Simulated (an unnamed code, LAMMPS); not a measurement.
# Charge trapping in amorphous ZrO2 (84 atoms), part 3 of 4

Does an extra electron or hole in amorphous ZrO2 (84 atoms) stay spread out, or do the atoms trap it?

unnamed code; Kohn-Sham DFT, PBE, PAW (set soft_2), plane waves.

The cell: 28 Zr and 56 O. The quench rate of 50 K/ps is orders of magnitude faster than experiment. The network of bonds at the start is that of the classical potential that made the cell. Sampling is at Γ alone, for a cell whose shortest periodic width is 10 Å.

So far. Step 3 (Relaxation): The relaxation converged after 8 steps, 1.82 eV below its start, with a largest force component of 0.038 eV/Å. Step 5 (An extra electron, atoms held): An extra electron, atoms held: the energy stands 12.4 eV above that of the reference, with a moment of 1.00 μB.

## Step 6: An extra electron, atoms relaxed

The atoms now respond to the charge; the energy gained comes from screening by the atoms, from trapping if the charge localises, and from any strain left in the reference.

input.yaml

```yaml
crystal:
  lattice:
    - [10.3283, 0.0, 0.0]
    - [0.0, 10.3283, 0.0]
    - [0.0, 0.0, 10.3283]
  atoms:
    [... the 84 atom lines of step 4 ...]
total_charge: -1
kpoints:
  mp_grid: { grid: [1, 1, 1] }
hamiltonian:
  xc: pbe
scf:
  occupations: { method: fermi_dirac, width: 0.01 }
  lower_state_search: "off"
output:
  forces: true
magnetization:
  spin_polarized: true
  initial_magnetization: 1
relax:
  f_tol: 0.05
  max_steps: 90
```

Run with:

```bash
> dft run input.yaml --threads 4 --pin off --max-ram 8192MiB --backend cpu --events-out ev --progress --plain --runs-dir out
```

Numbers of over 12 decimals in the logs are rounded to 6 here.

Log:

```text
[...]
Crystal: 84 atoms, lattice volume = 1101.759 Å³
Basis set: ecut = 420 eV, 21559 PW (Γ), exchange–correlation on 144×144×144 points (8 copies of the dense FFT grid, shifted against one another)
Bands: 421, of which v1, the nominal top of the filled ones, is band 337 counted from 1 (336 counted from 0)
Symmetry: 1 space group operations
[...]
k-points: 1
[...]
Starting moments: Σ|m| = 1 μB on 84 of 84 sites
[...]
SCF iter   1: F=—  HF=-149051.874284 eV  |F-HF|=—  |Δ(HF+E_count)|=         —  Δρ=2.65e-2 (↑2.59e-2 ↓2.65e-2)  dr2=3.45e1  dr2_m=2.49e-2  M=1.000 μB ∫|m|=1.027 μB  β_m=1.00  ethr=3.10e-3  ⟨swp⟩=4.0  Hψ=3002  notcnv=0  defer=42
[...]
SCF iter  14: F=-149046.738243 eV  HF=-149046.738245 eV  |F-HF|=2.17e-6  |Δ(HF+E_count)|=   1.15e-6  Δρ=9.51e-6 (↑9.51e-6 ↓4.95e-6)  dr2=5.17e-6  dr2_m=1.72e-7  M=0.997 μB ∫|m|=1.119 μB  ethr=9.29e-9  ⟨swp⟩=3.0  Hψ=1577  notcnv=0
SCF 1 converged in 14 iterations: F = -149046.738243 eV  dr2 = 5.17e-6
[...]
relax step   1: F+E_penalty+E_count = -149046.73824288 eV  Δ(F+E_penalty+E_count) = +0.000e0 eV  max|allowed force component| = 4.623e-1 eV/Å  Δτ_max = 0.0000 Å  (14 SCF iters, dr2 threshold 6.25e-5 eV, accepted)
[... from here on, the SCF cycles and remarks between the steps are left out ...]
relax step   2: F+E_penalty+E_count = -149046.84391483 eV  Δ(F+E_penalty+E_count) = -1.057e-1 eV  max|allowed force component| = 5.170e-1 eV/Å  Δτ_max = 0.0744 Å  (8 SCF iters, dr2 threshold 1.34e-5 eV, accepted)
relax step   3: F+E_penalty+E_count = -149046.94666055 eV  Δ(F+E_penalty+E_count) = -1.027e-1 eV  max|allowed force component| = 4.057e-1 eV/Å  Δτ_max = 0.1161 Å  (7 SCF iters, dr2 threshold 1.67e-5 eV, accepted)
relax step   4: F+E_penalty+E_count = -149046.84533818 eV  Δ(F+E_penalty+E_count) = +1.013e-1 eV  max|allowed force component| = 6.795e-1 eV/Å  Δτ_max = 0.2000 Å  (7 SCF iters, dr2 threshold 1.00e-4 eV, rejected (line search))
relax step   5: F+E_penalty+E_count = -149047.07927787 eV  Δ(F+E_penalty+E_count) = -1.326e-1 eV  max|allowed force component| = 2.419e-1 eV/Å  Δτ_max = 0.0854 Å  (10 SCF iters, accepted)
relax step   6: F+E_penalty+E_count = -149047.03929225 eV  Δ(F+E_penalty+E_count) = +3.999e-2 eV  max|allowed force component| = 3.003e-1 eV/Å  Δτ_max = 0.1000 Å  (7 SCF iters, dr2 threshold 2.08e-5 eV, rejected (line search))
relax step   7: F+E_penalty+E_count = -149047.09072219 eV  Δ(F+E_penalty+E_count) = -1.144e-2 eV  max|allowed force component| = 5.974e-2 eV/Å  Δτ_max = 0.0322 Å  (10 SCF iters, accepted)
relax step   8: F+E_penalty+E_count = -149047.08408050 eV  Δ(F+E_penalty+E_count) = +6.642e-3 eV  max|allowed force component| = 1.035e-1 eV/Å  Δτ_max = 0.0500 Å  (9 SCF iters, rejected (line search))
relax step   9: F+E_penalty+E_count = -149047.09317609 eV  Δ(F+E_penalty+E_count) = -2.454e-3 eV  max|allowed force component| = 2.458e-2 eV/Å  Δτ_max = 0.0144 Å  (8 SCF iters, accepted)
SCF converged after 8 iterations
Magnetization: 1.0000 μB (337.0000 up, 336.0000 down)
Absolute magnetization: 1.0756 μB (∫|ρ↑−ρ↓|, with the PAW one-centre terms)
[...]
Per-site moments (μB) at R_I (Å): [(0.059083, 0.834157), (0.00476479, 0.866902), (0.00148942, 0.843232), (0.00229601, 0.812636), (0.000107192, 0.850299), [...]
Free energy (F): -149047.093176 eV
[...]
Internal energy: -149047.093176 eV  (E = F + TS)
E sigma→0 (E₀):  -149047.093176 eV
Fermi energy:    12.039462 eV
[...]
--- Forces (eV/Å), atoms counted from 1 ---
  atom   1  Zr     0.00693580     0.00143484     0.00668808
  atom   2  Zr     0.00368814    -0.02149542     0.00740973
  atom   3  Zr     0.00531368     0.00058890    -0.00367266
  atom   4  Zr    -0.00437081     0.00414400    -0.00354472
  atom   5  Zr    -0.00008427    -0.00497508    -0.00262576
  atom   6  Zr    -0.00894391     0.00567879     0.00455019
  atom   7  Zr     0.01386129    -0.00522975    -0.00478906
  atom   8  Zr    -0.01264067    -0.00264619    -0.00365775
  atom   9  Zr    -0.00742471    -0.00411485    -0.01154832
  atom  10  Zr     0.00913132     0.00237809     0.01231784
  atom  11  Zr    -0.01253638     0.00176188     0.00452320
  atom  12  Zr     0.00303762    -0.00082234     0.01787057
  atom  13  Zr     0.00020791    -0.01266519     0.00949739
  atom  14  Zr    -0.01353037     0.00148833    -0.00231233
[...]
atom  83  O     -0.00122594    -0.00248566    -0.00573003
  atom  84  O      0.00000271     0.00228228    -0.00484324
  max |Σ_I F_I| component: 1.37e-4 eV/Å
--- Relaxed structure (9 steps of the walk, 6 accepted, 0 SCFs on fresh bases) ---
  F+E_penalty+E_count = -149047.09317609 eV   max|allowed force component| = 2.458e-2 eV/Å
  atoms:
    - { symbol: Zr, position: [0.815750, 0.621000, 0.732661] }
    - { symbol: Zr, position: [0.801600, 0.292667, 0.741306] }
    - { symbol: Zr, position: [0.402294, 0.148769, 0.767121] }
    - { symbol: Zr, position: [0.235991, 0.706174, 0.909530] }
[...]
- { symbol: O, position: [0.502825, 0.353413, 0.113827] }
```

It took 1.9 min on 4 threads of Intel Xeon 6975P-C (Granite Rapids), shared host; peak memory 2.6 GiB.

The relaxation converged after 9 steps, 0.355 eV below its start, with a largest force component of 0.025 eV/Å.

An extra electron, atoms relaxed: the energy stands 12.1 eV above that of the reference, with a moment of 1.00 μB.

## Step 7: An extra electron, levels at the relaxed geometry

A single point at the new geometry gives levels and spin density.

input.yaml

```yaml
crystal:
  lattice:
    - [10.3283, 0.0, 0.0]
    - [0.0, 10.3283, 0.0]
    - [0.0, 0.0, 10.3283]
  atoms:
    - { symbol: Zr, position: [0.81575, 0.621, 0.73266] }
    - { symbol: Zr, position: [0.8016, 0.29267, 0.74131] }
    - { symbol: Zr, position: [0.40229, 0.14877, 0.76712] }
    - { symbol: Zr, position: [0.23599, 0.70617, 0.90953] }
    - { symbol: Zr, position: [0.01042, 0.47911, 0.1439] }
    - { symbol: Zr, position: [0.48648, 0.1635, 0.14105] }
    [... 72 atom lines left out ...]
    - { symbol: O, position: [0.85802, 0.56879, 0.24853] }
    - { symbol: O, position: [0.73067, 0.30158, 0.26687] }
    - { symbol: O, position: [0.39387, 0.11005, 0.55996] }
    - { symbol: O, position: [0.74502, 0.30172, 0.54056] }
    - { symbol: O, position: [0.02562, 0.1327, 0.03527] }
    - { symbol: O, position: [0.50283, 0.35341, 0.11383] }
total_charge: -1
kpoints:
  mp_grid: { grid: [1, 1, 1] }
hamiltonian:
  xc: pbe
scf:
  occupations: { method: fermi_dirac, width: 0.01 }
  lower_state_search: "off"
output:
  forces: true
  stress: true
  populations: true
  dos:
    method: { smearing: { sigma: 0.08 } }
    de: 0.1
    projected: { site_lists: { O: [O], Zr: [Zr] } }
  eigenvalues: true
  write_density: true
  write_potential: true
  volumetric_format: npy
magnetization:
  spin_polarized: true
  initial_magnetization: 1
```

Log:

```text
[...]
Crystal: 84 atoms, lattice volume = 1101.759 Å³
Basis set: ecut = 420 eV, 21559 PW (Γ), exchange–correlation on 144×144×144 points (8 copies of the dense FFT grid, shifted against one another)
Bands: 421, of which v1, the nominal top of the filled ones, is band 337 counted from 1 (336 counted from 0)
Symmetry: 1 space group operations
[...]
k-points: 1
[...]
Starting moments: Σ|m| = 1 μB on 84 of 84 sites
[...]
SCF iter   1: F=—  HF=-149051.913802 eV  |F-HF|=—  |Δ(HF+E_count)|=         —  Δρ=2.65e-2 (↑2.62e-2 ↓2.65e-2)  dr2=3.32e1  dr2_m=7.60e-2  M=1.000 μB ∫|m|=1.057 μB  β_m=1.00  ethr=3.10e-3  ⟨swp⟩=4.0  Hψ=3000  notcnv=0  defer=43
[...]
SCF iter  15: F=-149047.093169 eV  HF=-149047.093169 eV  |F-HF|=3.03e-8  |Δ(HF+E_count)|=   2.18e-7  Δρ=9.04e-7 (↑9.04e-7 ↓8.97e-7)  dr2=5.88e-8  dr2_m=2.93e-10  M=1.000 μB ∫|m|=1.068 μB  ethr=1.49e-11  ⟨swp⟩=17.0  Hψ=5928  notcnv=0
SCF 1 converged in 15 iterations: F = -149047.093169 eV  dr2 = 5.88e-8
[...]
SCF converged after 15 iterations
Magnetization: 1.0000 μB (337.0000 up, 336.0000 down)
Absolute magnetization: 1.0756 μB (∫|ρ↑−ρ↓|, with the PAW one-centre terms)
[...]
Per-site moments (μB) at R_I (Å): [(0.059090, 0.834144), (0.00476469, 0.866908), (0.00149, 0.843230), (0.00229544, 0.812630), (0.000107208, 0.850329), [...]
Free energy (F): -149047.093169 eV
[...]
Internal energy: -149047.093169 eV  (E = F + TS)
E sigma→0 (E₀):  -149047.093169 eV
Fermi energy:    12.039325 eV
[...]
--- Forces (eV/Å), atoms counted from 1 ---
  atom   1  Zr     0.00672062     0.00136572     0.00660059
  atom   2  Zr     0.00318823    -0.02246266     0.00698915
  atom   3  Zr     0.00676525     0.00034727    -0.00360037
  atom   4  Zr    -0.00439521     0.00539614    -0.00214548
  atom   5  Zr    -0.00153740    -0.00519396    -0.00130097
  atom   6  Zr    -0.00906280     0.00588667     0.00490212
  atom   7  Zr     0.01297180    -0.00560818    -0.00408077
  atom   8  Zr    -0.01233630    -0.00348791    -0.00318252
  atom   9  Zr    -0.00824626    -0.00492742    -0.01262233
  atom  10  Zr     0.00824728     0.00205222     0.01137194
  atom  11  Zr    -0.01297057     0.00091909     0.00544164
  atom  12  Zr     0.00265649     0.00021877     0.01743945
  atom  13  Zr     0.00012464    -0.01215274     0.00853925
  atom  14  Zr    -0.01327462     0.00119423    -0.00387425
[...]
atom  83  O     -0.00160015    -0.00170004    -0.00534118
  atom  84  O     -0.00082927     0.00254201    -0.00511099
  max |Σ_I F_I| component: 7.59e-5 eV/Å
--- Stress (GPa, compression-positive) ---
       -5.400788      -0.938937       0.594681
       -0.938937      -2.684584      -0.227008
        0.594681      -0.227008      -1.467714
  P = ⅓ Tr σ = -3.1844 GPa (-31.844 kbar)
--- Band table (eV) ---
[...]
--- Löwdin populations: 84 sites ---
  site symbol       q [e]    m [muB]
     0     Zr     10.6067     0.1996
     1     Zr     10.5471     0.0102
     2     Zr     10.5777     0.0089
[...]
83      O      6.6813     0.0006
  spilling = 0.004410 (of n_electrons = 673.000000)
```

Wall time 27 s (4 threads); peak memory 2.7 GiB.

An extra electron, levels at the relaxed geometry: the energy stands 12.1 eV above that of the reference, with a moment of 1.00 μB.

The surroundings of Zr21, which holds the most spin, nearest first, numbered as they follow in the input and with coordinates relative to it.

| atom | x | y | z | distance (Å) | Löwdin charge (e) | moment (μB) |
| --- | --- | --- | --- | --- | --- | --- |
| Zr21 | 0.00 | 0.00 | 0.00 | 0.00 | 1.28 | 0.12 |
| O48 | 0.02 | 2.05 | 0.15 | 2.05 | -0.63 | 0.01 |
| O71 | -0.21 | 0.13 | -2.05 | 2.07 | -0.67 | 0.01 |
| O38 | -2.08 | -0.08 | 0.34 | 2.11 | -0.66 | 0.00 |
| O75 | 2.15 | 0.24 | -0.28 | 2.18 | -0.70 | 0.00 |
| O61 | -0.44 | -2.14 | -0.67 | 2.28 | -0.63 | 0.02 |
| O65 | 0.55 | 0.49 | 2.18 | 2.30 | -0.68 | 0.00 |
| Zr27 | 1.45 | 2.37 | 1.69 | 3.25 | 1.43 | 0.01 |
| Zr13 | -0.62 | -1.89 | -2.80 | 3.44 | 1.48 | 0.01 |
| Zr1 | 2.98 | -1.79 | 0.04 | 3.48 | 1.39 | 0.06 |
| Zr8 | -0.24 | -3.37 | 0.86 | 3.48 | 1.39 | 0.06 |
| O70 | 2.29 | -2.05 | -1.97 | 3.65 | -0.68 | 0.00 |

The distance from Zr21 to O61 changes most, from 2.22 Å in the neutral cell to 2.28 Å.

The levels nearest the highest filled one (over half full), pooled over k-points and spins:

| level less the highest filled one (eV) | occupation |
| --- | --- |
| -2.97 | 1 |
| -2.91 | 1 |
| -2.91 | 1 |
| 0 | 1 |
| 0.717 | 0 |
| 0.827 | 0 |
| 0.838 | 0 |
| 0.861 | 0 |

Spin density in the ac plane at fractional y = 0.094, with atoms of Zr and O within 0.2 Å of it.

Values in units of 1e-3 e/Å³, 13 rows by 16 columns, each cell a mean:
```
 0.0  0.0  0.0  0.0  0.0  0.0  0.1  1.2  0.0  0.9  3.5  0.3  0.2  0.1  0.0  0.0
 0.0  0.1  0.1  0.0  0.0  0.0  0.1  0.4  0.2  0.5  1.3  0.2  0.2  0.0  0.0  0.0
 0.0  0.0  0.0  0.3  0.2  0.0  0.3  0.0  0.8  1.8  1.3  0.2  0.3  0.0  0.1  0.1
 0.0  0.0  0.0  0.0  0.0  0.0  0.5  0.0 -0.2  0.2  0.2  0.4  1.0 -0.1  0.1  0.0
 0.0  0.1  0.1  0.1  0.0  0.0  0.0  0.1  0.0  0.0  0.0  0.0  0.0  0.0  0.0  0.0
 0.0  0.1  0.1  0.1  0.0 -0.1 -0.6 -0.1  0.0  0.0  0.0  0.0  0.0  0.0  0.1  0.5
 0.0  0.1  0.0  0.1  0.0 -0.1 -0.1  0.0  0.0  0.0  0.0  0.0  0.0  0.0  0.1  0.2
 0.0  0.0  0.0  0.0  0.0  0.0  0.0  0.0  0.0  0.0  0.0  0.0  0.0  0.0  0.0  0.0
 0.0  0.0  0.0  0.0  0.0  0.0  0.0  0.3  0.1  0.0  0.0  0.0  0.0  0.0  0.0  0.0
 0.0  0.1  0.1  0.0  0.0  0.0  0.0  0.0  0.0  0.0  0.0  0.0  0.0  0.0  0.0  0.0
 0.0  0.1  0.1  0.0  0.0  0.1  0.2  0.1  0.2  0.0  0.0  0.0  0.0  0.0  0.0  0.0
 0.0  0.1  0.1  0.0  0.0  0.1  0.1  0.0  0.1  0.0  0.0  0.0  0.0  0.0  0.0  0.0
 0.0  0.0  0.0  0.0  0.0  0.0  0.0  0.0  0.1  0.0  0.1  0.0  0.0  0.0  0.0  0.0
```
Columns run along a (10.3 Å), rows up along c (10.3 Å). Atoms in or near the plane, at fractional coordinates: Zr at (0.14, 0.57), Zr at (0.12, 0.21), O at (0.49, 0.95), O at (0.68, 0.12), O at (0.76, 0.72), O at (0.21, 0.77), O at (0.89, 0.27), O at (0.39, 0.56).

## Step 8: Neutral at the geometry of the electron

The neutral cell at the new geometry gives the energy of that geometry without the charge.

input.yaml

```yaml
crystal:
  lattice:
    - [10.3283, 0.0, 0.0]
    - [0.0, 10.3283, 0.0]
    - [0.0, 0.0, 10.3283]
  atoms:
    [... the 84 atom lines of step 7 ...]
kpoints:
  mp_grid: { grid: [1, 1, 1] }
hamiltonian:
  xc: pbe
scf:
  occupations: { method: fixed }
output:
  forces: true
  stress: true
  populations: true
  dos:
    method: { smearing: { sigma: 0.08 } }
    de: 0.1
    projected: { site_lists: { O: [O], Zr: [Zr] } }
  eigenvalues: true
```

Log:

```text
[...]
Crystal: 84 atoms, lattice volume = 1101.759 Å³
Basis set: ecut = 420 eV, 21559 PW (Γ), exchange–correlation on 144×144×144 points (8 copies of the dense FFT grid, shifted against one another)
Bands: 420, of which v1, the nominal top of the filled ones, is band 336 counted from 1 (335 counted from 0)
Symmetry: 1 space group operations
[...]
k-points: 1
[...]
SCF iter   1: F=—  HF=-149058.565574 eV  |F-HF|=—  |Δ(HF+E_count)|=         —  Δρ=4.19e-3  dr2=1.79e-1  ethr=1.77e-3  ⟨swp⟩=4.0  Hψ=1353  notcnv=0  defer=80
[...]
SCF iter   8: F=—  HF=-149058.555576 eV  |F-HF|=—  |Δ(HF+E_count)|=   4.33e-6  Δρ=1.48e-5  dr2=2.22e-6  ethr=9.06e-10  ⟨swp⟩=2.0  Hψ=648  notcnv=0  defer=82
SCF iter   9: F=-149058.555576 eV  HF=-149058.555576 eV  |F-HF|=1.02e-7  |Δ(HF+E_count)|=   1.92e-7  Δρ=2.79e-6  dr2=9.45e-8  ethr=1.49e-11  ⟨swp⟩=12.0  Hψ=2434  notcnv=0
SCF 1 converged in 9 iterations: F = -149058.555576 eV  dr2 = 9.45e-8
[...]
SCF converged after 9 iterations
Free energy (F): -149058.555576 eV
[...]
Internal energy: -149058.555576 eV  (E = F + TS)
E sigma→0 (E₀):  -149058.555576 eV
Fermi energy:    8.776186 eV
[...]
Σ components = -149058.555576   (vs F -149058.555576, Δ=0.00e0)
--- Forces (eV/Å), atoms counted from 1 ---
  atom   1  Zr     1.67898501    -0.46989960    -0.51350314
  atom   2  Zr     0.29961805    -0.48284365    -0.03376835
  atom   3  Zr    -0.48184910     0.10102491     0.06285180
  atom   4  Zr    -0.53486342     0.09609723     0.35178822
[...]
atom  84  O      0.00538488     0.09080897    -0.09117178
  max |Σ_I F_I| component: 1.13e-4 eV/Å
--- Stress (GPa, compression-positive) ---
       -5.033939      -1.099180       0.447632
       -1.099180      -2.190268      -0.597288
        0.447632      -0.597288      -1.489332
  P = ⅓ Tr σ = -2.9045 GPa (-29.045 kbar)
--- Band table (eV) ---
[...]
--- Löwdin populations: 84 sites ---
  site symbol       q [e]
     0     Zr     10.5357
     1     Zr     10.5299
     2     Zr     10.5572
[...]
83      O      6.6791
  spilling = 0.004354 (of n_electrons = 672.000000)
```

Elapsed: 12 s, on 4 threads; peak memory 1.6 GiB.

Neutral at the geometry of the electron: the energy stands 0.627 eV above that of the reference.

(Part 3 of 4 ends here.)

[Logs are printed without paths, hosts, clocks, repeated set-up lines and the standing remarks that a program may print on its own settings, such as how far it seeks lower states.]

[Hosts, paths, dates, database ids (printed as entryN), source tags and the programs' standing remarks are cut or masked in the printed files.]
